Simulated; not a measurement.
The system is AgBr (model cell, started as NiAs type), space group P6_3/mmc.

```xyz
4
Lattice="4.2673 0.0000 0.0000 -2.1336 3.6955 0.0000 0.0000 0.0000 6.3627" Properties=species:S:1:pos:R:3 pbc="T T T"
Ag    0.0000    0.0000    0.0000
Ag    0.0000    0.0000    3.1813
Br    0.0000    2.4637    1.5907
Br    2.1336    1.2318    4.7720
```

Computed with an electronic-structure code: DFT PBE, scalar-relativistic, plane waves, PAW; PAW set soft_1. Run with cutoff 420 eV, 9×9×6 k-mesh, fixed occupations, PAW set soft 1. With the field response the log warns that the k mesh is coarse for the force constants too, so the frequencies may not be converged. The starting cell was built on a prototype and not taken from a measurement, so the phase need not exist.

Activity x (w_L - w)^4 (n + 1)/w, 532 nm, 300 K; the tensors are static ones, while 532 nm light lies above the computed direct gap, where resonance would change the heights; modes without the macroscopic field alone.

Give the Raman spectrum at this level of theory.

4 atoms give 9 optical modes at Γ; symmetry groups them and decides which can show, and 1 distinct line is stronger than 1 % of the strongest. The crystal has an inversion centre, so only even (g) modes are Raman active. The Raman spectrum is led by the line at 57 cm⁻¹ (E2g).

Raman lines, with heights relative to the strongest:

```csv
position (cm⁻¹),label,relative intensity
41,A2u,0.0
44,E2u,0.0
57,E2g,100
75,E1u,0.0
80,B2u,0.0
118,B1g,0.0
```

Measured cost: 7.4 min on 4 threads of Arm Neoverse V2, shared host (DFPT phonons and Raman tensors, PBE, AgBr, 4 atoms, k-mesh 9×9×6, cutoff 420 eV).

[Logs are printed without paths, hosts, clocks, repeated set-up lines and the standing remarks that a program may print on its own settings, such as how far it seeks lower states.]

[Hosts, paths, dates, database ids (printed as entryN), source tags and the programs' standing remarks are cut or masked in the printed files.]
